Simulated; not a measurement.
**HfTe2 monolayer (1T) under uniaxial strain along a, the zigzag direction, with the width clamped**

Wanted: the shifts of the zone-centre modes of HfTe2 monolayer (1T) with strain.

Method: DFT PBEsol, scalar-relativistic, plane waves, PAW; PAW set soft_1.

### Step 1. The structure

The cell holds 3 atoms: 1 Hf and 2 Te. Its edges and angles: a = 3.950 Å, b = 3.950 Å, c = 30.424 Å, α = 90.0°, β = 90.0°, γ = 120.0°. Vacuum lies along c. The height across the vacuum is the one that the program set for its solve, not the one typed.

### Step 2. A rough relaxation first

The start is far from rest, so a relaxation with loose tolerances brings it close first. The program lengthens the typed cell of 20.0 Å along the normal to 30.4 Å, as its cut-off of the electrostatics needs, and moves no atom.

Input file input.yaml:

```yaml
crystal:
  lattice:
    - [3.95, 0.0, 0.0]
    - [-1.975, 3.4208, 0.0]
    - [0.0, 0.0, 20.0]
  atoms:
    - { symbol: Hf, position: [0.0, 0.0, 0.5] }
    - { symbol: Te, position: [0.333333, 0.666667, 0.5828] }
    - { symbol: Te, position: [0.666667, 0.333333, 0.4172] }
  periodic: [true, true, false]
kpoints:
  mp_grid: { grid: [6, 6, 1] }
hamiltonian:
  xc: pbesol
  pseudopotentials: { kind: paw, paw: { folder: soft_1 }, xc_functional: pbe }
scf:
  occupations: { method: gaussian, width: 0.1 }
output:
  forces: true
  stress: true
  eigenvalues: true
relax:
  adjacent_minimum: "off"
  f_tol: 0.05
  max_steps: 80
  cell: { stress_2d_tol: 0.02 }
```

On the command line:

```console
$ dft run input.yaml --threads 4 --pin off --max-ram 16384MiB --backend cpu --events-out ev --progress --plain --runs-dir out
```

Numbers of over 12 decimals in the logs are rounded to 6 here.

The log of the run:

```text
[...]
F+E_penalty+E_count = -29404.30139577 eV   max|allowed force component| = 2.130e-3 eV/Å   (the final SCF, on the basis selected at the relaxed cell)
  cell:  # Å, volume = 399.6400 Å³
    - [3.894583, 0.0, 0]
    - [-1.947292, 3.372808, 0]
    - [0, 0, 30.424]
  atoms:
    - { symbol: Hf, position: [0, 0, 0.328688] }
    - { symbol: Te, position: [0.333333, 0.666667, 0.386933] }
    - { symbol: Te, position: [0.666667, 0.333333, 0.270443] }
[key lines of the parts left out:]
SCF converged after 7 iterations
Free energy (F): -29404.301396 eV
Fermi energy:    -4.824335 eV
P = ½ c Tr σ = -0.0009 N/m
```

Elapsed: 14 s, on 4 threads of Arm Neoverse V1, shared host; peak memory 0.77 GiB.

Step by step:

```tsv
step	energy less that of the first step (eV)	largest force component (eV/Å)	volume (Å³)
1	0.0000	0.9038	411.09
2	-0.0034	0.8536	408.51
3	-0.0928	0.0472	404.00
4	-0.0948	0.0143	400.73
5	-0.0950	0.0019	399.64
6*	-0.0944	0.0021	399.64
```

Relaxation steps marked * repeat the geometry before them on a plane-wave basis chosen anew for their cell, so energy and pressure can jump there.

Forces are held to the 12 operations that the run works with; a distortion that breaks them can't arise in this run.

```tsv
cell as run	before	after	change
a (Å)	3.950	3.895	-1.4 %
b (Å)	3.950	3.895	-1.4 %
```

The atoms that moved most (Å, along periodic axes as changes of fractional coordinates times the final cell, across vacuum about the mean position):

```tsv
atom	dx	dy	dz	length
Te2	0.000	0.000	0.116	0.116
Te3	0.000	0.000	-0.116	0.116
```

Final coordinates:

```cif
data_structure
_symmetry_space_group_name_H-M 'P 1'
_symmetry_Int_Tables_number 1
_cell_length_a 3.8946
_cell_length_b 3.8946
_cell_length_c 30.4240
_cell_angle_alpha 90.000
_cell_angle_beta 90.000
_cell_angle_gamma 120.000
_cell_volume 399.64
loop_
_atom_site_label
_atom_site_type_symbol
_atom_site_fract_x
_atom_site_fract_y
_atom_site_fract_z
_atom_site_occupancy
Hf1 Hf 0.00000 0.00000 0.32869 1
Te2 Te 0.33333 0.66667 0.38693 1
Te3 Te 0.66667 0.33333 0.27044 1
```

This step gave:

* gap on the k-mesh: 0 eV
* area per atom: 4.379 Å²

The relaxation ends with a largest force component of 0.0021 eV/Å.

### Step 3. Bringing the structure to rest

The cell and atoms are relaxed, since residual forces and stress would shift the frequencies.

Input file input.yaml:

```yaml
crystal:
  lattice:
    - [3.8945834313, 0.0, 0.0]
    - [-1.9472917157, 3.3728081887, 0.0]
    - [0.0, 0.0, 30.424]
  atoms:
    - { symbol: Hf, position: [0.0, 0.0, 0.328687878] }
    - { symbol: Te, position: [0.3333333333, 0.6666666667, 0.3869332249] }
    - { symbol: Te, position: [0.6666666667, 0.3333333333, 0.2704425311] }
  periodic: [true, true, false]
kpoints:
  mp_grid: { grid: [12, 12, 1] }
hamiltonian:
  xc: pbesol
  pseudopotentials: { kind: paw, paw: { folder: soft_1 }, xc_functional: pbe }
scf:
  occupations: { method: gaussian, width: 0.1 }
output:
  forces: true
  stress: true
  eigenvalues: true
  write_density: true
  write_potential: true
  elf: true
  volumetric_format: npy
relax:
  adjacent_minimum: "off"
  f_tol: 0.005
  max_steps: 80
  cell: { stress_2d_tol: 0.02 }
```

The log of the run:

```text
[...]
Crystal: 3 atoms, lattice volume = 399.640 Å³
Basis set: ecut = 420 eV, 7913 PW (Γ), exchange–correlation on 54×54×432 points (8 copies of the dense FFT grid, shifted against one another)
Bands: 35, of which v1, the nominal top of the filled ones, is band 29 counted from 1 (28 counted from 0)
Symmetry: 12 space group operations
[...]
k-points: 19 of 144
[...]
SCF iter  10: F=-29404.317724 eV  HF=-29404.317724 eV  |F-HF|=2.81e-9  |Δ(HF+E_count)|=   4.16e-8  Δρ=2.74e-7  dr2=2.81e-10  ethr=5.58e-12  ⟨swp⟩=10.8  Hψ=5183  notcnv=0
SCF 1 converged in 10 iterations: F = -29404.317724 eV  dr2 = 2.81e-10
[...]
relax step   1: F+E_penalty+E_count = -29404.31772397 eV  Δ(F+E_penalty+E_count) = +0.000e0 eV  max|allowed force component| = 3.117e-2 eV/Å  Δτ_max = 0.0000 Å  P = -0.174 N/m  Ω = 399.640 Å³  fix = [c, alpha, beta]  reactions: c -0.000 N/m  (10 SCF iters, dr2 threshold 1.00e-7 eV, accepted)
Crystal: 3 atoms, lattice volume = 396.981 Å³
Basis set: ecut = 420 eV, 7853 PW (Γ), exchange–correlation on 54×54×432 points (8 copies of the dense FFT grid, shifted against one another)
[...]
SCF iter   5: F=-29404.318306 eV  HF=-29404.318306 eV  |F-HF|=1.76e-8  |Δ(HF+E_count)|=   3.12e-8  Δρ=3.38e-6  dr2=5.40e-8  ethr=1.05e-10  ⟨swp⟩=20.8  Hψ=7309  notcnv=0
SCF 2 converged in 5 iterations: F = -29404.318306 eV  dr2 = 5.40e-8
relax step   2: F+E_penalty+E_count = -29404.31830586 eV  Δ(F+E_penalty+E_count) = -5.819e-4 eV  max|allowed force component| = 6.904e-2 eV/Å  Δτ_max = 0.0166 Å  P = -0.206 N/m  Ω = 396.981 Å³  energy of the carried Pulay correction = +1.402e-4 eV  fix = [c, alpha, beta]  reactions: c -0.000 N/m  (5 SCF iters, dr2 threshold 6.07e-8 eV, accepted)
Crystal: 3 atoms, lattice volume = 396.990 Å³
[...]
SCF iter   5: F=-29404.318786 eV  HF=-29404.318786 eV  |F-HF|=1.79e-8  |Δ(HF+E_count)|=   1.20e-8  Δρ=1.77e-6  dr2=9.77e-9  ethr=1.71e-10  ⟨swp⟩=11.6  Hψ=5861  notcnv=0
SCF 3 converged in 5 iterations: F = -29404.318786 eV  dr2 = 9.77e-9
relax step   3: F+E_penalty+E_count = -29404.31878570 eV  Δ(F+E_penalty+E_count) = -4.798e-4 eV  max|allowed force component| = 1.403e-2 eV/Å  Δτ_max = 0.0058 Å  P = -0.091 N/m  Ω = 396.990 Å³  energy of the carried Pulay correction = +1.398e-4 eV  fix = [c, alpha, beta]  reactions: c -0.000 N/m  (5 SCF iters, dr2 threshold 2.98e-7 eV, accepted)
[...]
relax step   4: F+E_penalty+E_count = -29404.31888766 eV  Δ(F+E_penalty+E_count) = -1.020e-4 eV  max|allowed force component| = 1.712e-4 eV/Å  Δτ_max = 0.0001 Å  P = -0.013 N/m  Ω = 396.362 Å³  energy of the carried Pulay correction = +1.731e-4 eV  fix = [c, alpha, beta]  reactions: c -0.000 N/m  (5 SCF iters, dr2 threshold 1.23e-8 eV, accepted)
[...]
SCF iter   1: F=—  HF=-29404.318628 eV  |F-HF|=—  |Δ(HF+E_count)|=         —  Δρ=7.21e-6  dr2=1.34e-7  ethr=4.04e-7  ⟨swp⟩=6.5  Hψ=6546  notcnv=0
eigensolver tolerance schedule: the retry pair's looser diagonalisation over-reported the residual by 1742.60 of it (diagonalisation noise at 0.29 of the residual, at the tolerance the schedule requests for it); recorded, not acted on — ethr = c·dr2/N_el stays at c = 1.0e-1
[...]
SCF iter   2: F=—  HF=-29404.318707 eV  |F-HF|=—  |Δ(HF+E_count)|=   7.92e-5  Δρ=1.09e-5  dr2=5.02e-7  ethr=2.32e-10  ⟨swp⟩=5.5  Hψ=2429  notcnv=0
[...]
SCF iter   8: F=-29404.318707 eV  HF=-29404.318707 eV  |F-HF|=1.27e-10  |Δ(HF+E_count)|=  8.00e-11  Δρ=1.26e-8  dr2=6.74e-13  ethr=1.00e-12  ⟨swp⟩=14.1  Hψ=4683  notcnv=0
SCF 5 converged in 8 iterations: F = -29404.318707 eV  dr2 = 6.74e-13
relax step   5: F+E_penalty+E_count = -29404.31870690 eV  Δ(F+E_penalty+E_count) = +1.808e-4 eV  max|allowed force component| = 2.418e-4 eV/Å  Δτ_max = 0.0000 Å  P = -0.013 N/m  Ω = 396.362 Å³  fix = [c, alpha, beta]  reactions: c -0.000 N/m  stress off target by 1.34e-2 N/m on what of the cell is left free  SCF on the basis re-selected at this cell (its energy is not comparable with the rows above)  (8 SCF iters)
[...]
WARN: The input density's exchange-correlation potential varies sharply where the density is thin. Do not read a vacuum level from v_tot or v_xc, or from such a field of the output density. On a cell that repeats whose density bears no net charge and no dipole along the vacuum's axis use v_es (v_loc + v_h of the components); under efield.dipole_correction with no amplitude use v_es + v_field, which holds any external [...]
SCF converged after 8 iterations
Free energy (F): -29404.318707 eV
[...]
Internal energy: -29404.314656 eV  (E = F + TS)
E sigma→0 (E₀):  -29404.316681 eV
Entropy (-TS):   -0.004051 eV (-1.350 meV/atom)
Fermi energy:    -4.760713 eV
[...]
--- Forces (eV/Å), atoms counted from 1 ---
  atom   1  Hf     0.00000000     0.00000000     0.00000000
  atom   2  Te     0.00000000    -0.00000000     0.00024185
  atom   3  Te    -0.00000000     0.00000000    -0.00024185
  max |Σ_I F_I| component: 6.94e-18 eV/Å
--- 2D stress c σ (N/m, compression-positive) ---
       -0.013399      -0.000000       0.000000
       -0.000000      -0.013399      -0.000000
        0.000000      -0.000000      -0.000000
  P = ½ c Tr σ = -0.0134 N/m
--- Band table (eV; the first three rows and the last of 19) ---
  k-point 0: bands = [... 25 lower, -6.6932, -6.3011, -4.1975, -4.1975, -3.8200, -3.7561, -3.7561, -0.8092, ... 2 higher]
  k-point 1: bands = [... 25 lower, -6.6701, -6.0146, -5.0767, -4.6372, -3.8562, -3.3259, -3.3216, -0.9685 (-0.9685°), ... 2 higher]
  k-point 2: bands = [... 25 lower, -6.6278, -6.3358, -5.8076, -5.1491, -4.0676, -2.9713, -2.8410, -1.4291 (-1.4291°), ... 2 higher]
  k-point 18: bands = [... 25 lower, -8.5185, -7.3725, -6.9910, -6.9910, -3.0530, -2.6431, -2.6431, -0.7602, ... 2 higher]
  ° read free of the cell's end (the report's vacuum.weakly_bound_levels)
--- Relaxed structure (4 steps of the walk, 4 accepted, 1 SCFs on fresh bases) ---
[...]
cell:  # Å, volume = 396.3620 Å³
    - [3.878578, 2.874880433854596e-11, 0]
    - [-1.939289, 3.358947, 0]
    - [0, 0, 30.424]
  atoms:
    - { symbol: Hf, position: [0, 0, 0.328688] }
    - { symbol: Te, position: [0.333333, 0.666667, 0.387283] }
    - { symbol: Te, position: [0.666667, 0.333333, 0.270093] }
```

Run time: 30 s. Hardware: 4 threads; peak memory 0.85 GiB.

Relaxation path:

```tsv
step	energy less that of the first step (eV)	largest force component (eV/Å)	volume (Å³)
1	0.0000	0.0312	399.64
2	-0.0006	0.0690	396.98
3	-0.0011	0.0140	396.99
4	-0.0012	0.0002	396.36
5*	-0.0010	0.0002	396.36
```

Relaxation steps marked * repeat the geometry before them on a plane-wave basis chosen anew for their cell, so energy and pressure can jump there.

The run keeps the 12 symmetry operations that it works with, so distortions that break them were not tested.

```tsv
cell as run	before	after	change
a (Å)	3.895	3.879	-0.4 %
b (Å)	3.895	3.879	-0.4 %
```

The atoms that moved most (Å, along periodic axes as changes of fractional coordinates times the final cell, across vacuum about the mean position):

```tsv
atom	dx	dy	dz	length
Te2	0.000	0.000	0.011	0.011
Te3	0.000	0.000	-0.011	0.011
```

The relaxed structure:

```
Hf Te
1.0
     3.87858    0.00000    0.00000
    -1.93929    3.35895    0.00000
     0.00000    0.00000   30.42400
Hf Te
1 2
Direct
  0.00000 0.00000 0.32869
  0.33333 0.66667 0.38728
  0.66667 0.33333 0.27009
```

Numbers from this step:

* area per atom: 4.343 Å²

Valence density in the ac plane at fractional y = 0.000, with atoms of Hf within 0.2 Å of it. It is the smooth field of the valence electrons, not physical close to the nuclei.

Ten steps, logarithmic in the rise over the least value, from '0' (0 e/Å³) to '9' (17 e/Å³), each cell a mean:
```
00000000000000
00000000000000
00000000000000
00000000000000
00000000000000
00000000000000
00000000000000
00000000000000
00000000000000
00000000000000
00000000000000
00000000000000
00000000000000
00000000000000
00111222211100
98531111112368
98632111112379
00111222211110
00000000000000
00000000000000
00000000000000
00000000000000
00000000000000
00000000000000
```
Columns run along a (3.9 Å), rows up along c (30.4 Å). Atoms in or near the plane, at fractional coordinates: Hf at (0.00, 0.33).

Electrostatic potential energy in the ac plane at fractional y = 0.000, with atoms of Hf within 0.2 Å of it. With pseudopotentials it is smooth inside the atoms' cores, unlike the true potential.

Ten even steps from '0' (-16 eV) to '9' (0 eV), each cell a mean:
```
99999999999999
99999999999999
99999999999999
99999999999999
99999999999999
99999999999999
99999999999999
99999999999999
99999999999999
99999999999999
99999999999999
99999999999999
99999999999999
99999999999999
88887543467888
00124677753100
00014677753100
88877543467888
99999988899999
99999999999999
99999999999999
99999999999999
99999999999999
99999999999999
```
Columns run along a (3.9 Å; values clipped at the 3rd and 97th percentile), rows up along c (30.4 Å). Atoms in or near the plane, at fractional coordinates: Hf at (0.00, 0.33).

ELF in the ac plane at fractional y = 0.000, with atoms of Hf within 0.2 Å of it. It is the smooth field of the valence electrons, not physical close to the nuclei.

Values, 24 rows by 14 columns, each cell a mean:
```
0.00 0.00 0.00 0.00 0.00 0.00 0.00 0.00 0.00 0.00 0.00 0.00 0.00 0.00
0.00 0.00 0.00 0.00 0.00 0.00 0.00 0.00 0.00 0.00 0.00 0.00 0.00 0.00
0.00 0.00 0.00 0.00 0.00 0.00 0.00 0.00 0.00 0.00 0.00 0.00 0.00 0.00
0.00 0.00 0.00 0.00 0.00 0.00 0.00 0.00 0.00 0.00 0.00 0.00 0.00 0.00
0.00 0.00 0.00 0.00 0.00 0.00 0.00 0.00 0.00 0.00 0.00 0.00 0.00 0.00
0.00 0.00 0.00 0.00 0.00 0.00 0.00 0.00 0.00 0.00 0.00 0.00 0.00 0.00
0.00 0.00 0.00 0.00 0.00 0.00 0.00 0.00 0.00 0.00 0.00 0.00 0.00 0.00
0.00 0.00 0.00 0.00 0.00 0.00 0.00 0.00 0.00 0.00 0.00 0.00 0.00 0.00
0.00 0.00 0.00 0.00 0.00 0.00 0.00 0.00 0.00 0.00 0.00 0.00 0.00 0.00
0.00 0.00 0.00 0.00 0.00 0.00 0.00 0.00 0.00 0.00 0.00 0.00 0.00 0.00
0.00 0.00 0.00 0.00 0.00 0.00 0.00 0.00 0.00 0.00 0.00 0.00 0.00 0.00
0.00 0.00 0.00 0.00 0.00 0.00 0.00 0.00 0.00 0.00 0.00 0.00 0.00 0.00
0.00 0.00 0.00 0.01 0.02 0.04 0.05 0.06 0.05 0.03 0.01 0.01 0.00 0.00
0.02 0.03 0.06 0.15 0.29 0.44 0.52 0.54 0.51 0.39 0.25 0.12 0.04 0.02
0.10 0.14 0.27 0.47 0.61 0.64 0.62 0.61 0.63 0.64 0.58 0.41 0.21 0.12
0.55 0.52 0.43 0.31 0.30 0.41 0.49 0.51 0.48 0.37 0.28 0.34 0.47 0.53
0.60 0.57 0.47 0.31 0.27 0.38 0.46 0.49 0.45 0.33 0.26 0.35 0.52 0.58
0.10 0.14 0.27 0.47 0.61 0.64 0.62 0.60 0.62 0.64 0.58 0.41 0.21 0.12
0.02 0.03 0.07 0.17 0.32 0.47 0.55 0.58 0.54 0.43 0.28 0.13 0.05 0.03
0.00 0.00 0.00 0.01 0.02 0.05 0.07 0.08 0.06 0.04 0.02 0.01 0.00 0.00
0.00 0.00 0.00 0.00 0.00 0.00 0.00 0.00 0.00 0.00 0.00 0.00 0.00 0.00
0.00 0.00 0.00 0.00 0.00 0.00 0.00 0.00 0.00 0.00 0.00 0.00 0.00 0.00
0.00 0.00 0.00 0.00 0.00 0.00 0.00 0.00 0.00 0.00 0.00 0.00 0.00 0.00
0.00 0.00 0.00 0.00 0.00 0.00 0.00 0.00 0.00 0.00 0.00 0.00 0.00 0.00
```
Columns run along a (3.9 Å), rows up along c (30.4 Å). Atoms in or near the plane, at fractional coordinates: Hf at (0.00, 0.33).

### Step 4. Tight relaxation

Phonons need small forces and stress, so the relaxation is finished with tight tolerances on 12×12×1 k points.

input.yaml, the sections that differ from step 3:

```yaml
crystal:
  lattice:
    - [3.8785781719, 0.0, 0.0]
    - [-1.939289086, 3.3589472274, 0.0]
    - [0.0, 0.0, 30.424]
  atoms:
    - { symbol: Hf, position: [0.0, 0.0, 0.328687878] }
    - { symbol: Te, position: [0.3333333333, 0.6666666667, 0.3872831762] }
    - { symbol: Te, position: [0.6666666667, 0.3333333333, 0.2700925798] }
  periodic: [true, true, false]
scf:
  occupations: { method: methfessel_paxton, width: 0.2 }
output:
  forces: true
  stress: true
  eigenvalues: true
relax:
  adjacent_minimum: "off"
  f_tol: 0.001
  max_steps: 60
  cell: { stress_2d_tol: 0.002 }
# kpoints, hamiltonian: as in step 3
```

The log of the run:

```text
[...]
Crystal: 3 atoms, lattice volume = 396.362 Å³
Basis set: ecut = 420 eV, 7829 PW (Γ), exchange–correlation on 54×54×432 points (8 copies of the dense FFT grid, shifted against one another)
Bands: 35, of which v1, the nominal top of the filled ones, is band 29 counted from 1 (28 counted from 0)
Symmetry: 12 space group operations
[...]
k-points: 19 of 144
[...]
° read free of the cell's end (the report's vacuum.weakly_bound_levels)
--- Relaxed structure (5 steps of the walk, 4 accepted, 1 SCFs on fresh bases) ---
[...]
cell:  # Å, volume = 396.7108 Å³
    - [3.880284, 2.8880273286650298e-11, 0]
    - [-1.940142, 3.360425, 0]
    - [0, 0, 30.424]
  atoms:
    - { symbol: Hf, position: [0, 0, 0.328688] }
    - { symbol: Te, position: [0.333333, 0.666667, 0.387239] }
    - { symbol: Te, position: [0.666667, 0.333333, 0.270137] }
[key lines of the parts left out:]
SCF converged after 9 iterations
Free energy (F): -29404.317226 eV
Fermi energy:    -4.760968 eV
P = ½ c Tr σ = 0.0003 N/m
```

Run time: 33 s. Hardware: 4 threads; peak memory 0.86 GiB.

Little changed from the start: no atom moved by 0.005 Å and no cell edge by 0.1 %.

This step gave:

| Quantity | Value |
| --- | --- |
| area per atom | 4.346 Å² |

The largest force component left is 0.0058 meV/Å, within the tolerances set.

[end of part 1 of 2]

[Logs are printed without paths, hosts, clocks, repeated set-up lines and the standing remarks that a program may print on its own settings, such as how far it seeks lower states.]

[Hosts, paths, dates, database ids (printed as entryN), source tags and the programs' standing remarks are cut or masked in the printed files.]
